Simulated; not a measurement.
Entries from a set of simulations; values are calculated unless marked as measured.

### Lattice dynamics of BeSe (model cell, started as CsCl type)

The structure is cubic, space group Pm-3m (No. 221). The conventional cell has a = 3.066 Å, b = 3.066 Å, c = 3.066 Å, α = 90.00°, β = 90.00°, γ = 90.00°. Nearest to Be lie 8 Se at 2.65 Å. Se has 8 Be at 2.65 Å nearest. Farther neighbours and most contacts between anions are not listed.

```xyz
2
Lattice="3.0657 0.0000 0.0000 0.0000 3.0657 0.0000 0.0000 0.0000 3.0657" Properties=species:S:1:pos:R:3 pbc="T T T"
Be    0.0000    0.0000    0.0000
Se    1.5328    1.5328    1.5328
```

| Property | Result |
| --- | --- |
| method | DFT PBEsol, scalar-relativistic, plane waves, PAW; PAW set soft_1 |
| program | unnamed code |
| settings of one run | cutoff 420 eV, 16×16×16 k-mesh, 4×4×4 q-mesh, Methfessel-Paxton occupations, smearing width 0.2 eV, PAW set soft 1 |
| cost | 2 runs, 4.1 min in all on 4 threads of Intel Xeon Platinum 8488C (Sapphire Rapids), shared host (the runs of this entry) |
| notes | The structure was built from a prototype and need not be the compound’s stable phase. The program’s warnings: vibrations at or below zero. With no gap, or one that is small against the smearing, the frequencies hang on the k mesh and the smearing, most of all near Kohn anomalies. The PAW files were made for PBE and serve the other functionals too. The starting cell was built on a prototype and not taken from a measurement, so the phase need not exist. These are harmonic frequencies at zero temperature: anharmonic shifts, linewidths and thermal expansion are left out. |
| space group (within 0.01 Å) | Pm-3m |
| volume per atom | 14.4 Å³ |
| electronic character | no gap on this mesh |
| highest optical mode at the zone centre (no LO-TO term) | -232 cm⁻¹ |
| lowest optical zone-centre mode | -232 cm⁻¹ |
| lowest mode on the q mesh (acoustic modes at Γ apart) | -295 cm⁻¹ |
| highest frequency on the path or at a solved wavevector | 169 cm⁻¹ |
| imaginary modes on the 4×4×4 q mesh | yes |

Modes are clearly imaginary (beyond 10i cm⁻¹) at 9 of the 10 irreducible wavevectors, most at q = (0, -0.5, -0.5) (294.7i cm⁻¹), so this structure is not a minimum of the energy. The optical modes at Γ form one degenerate level at -232 cm⁻¹ (negative means imaginary).

[Logs are printed without paths, hosts, clocks, repeated set-up lines and the standing remarks that a program may print on its own settings, such as how far it seeks lower states.]

[Hosts, paths, dates, database ids (printed as entryN), source tags and the programs' standing remarks are cut or masked in the printed files.]
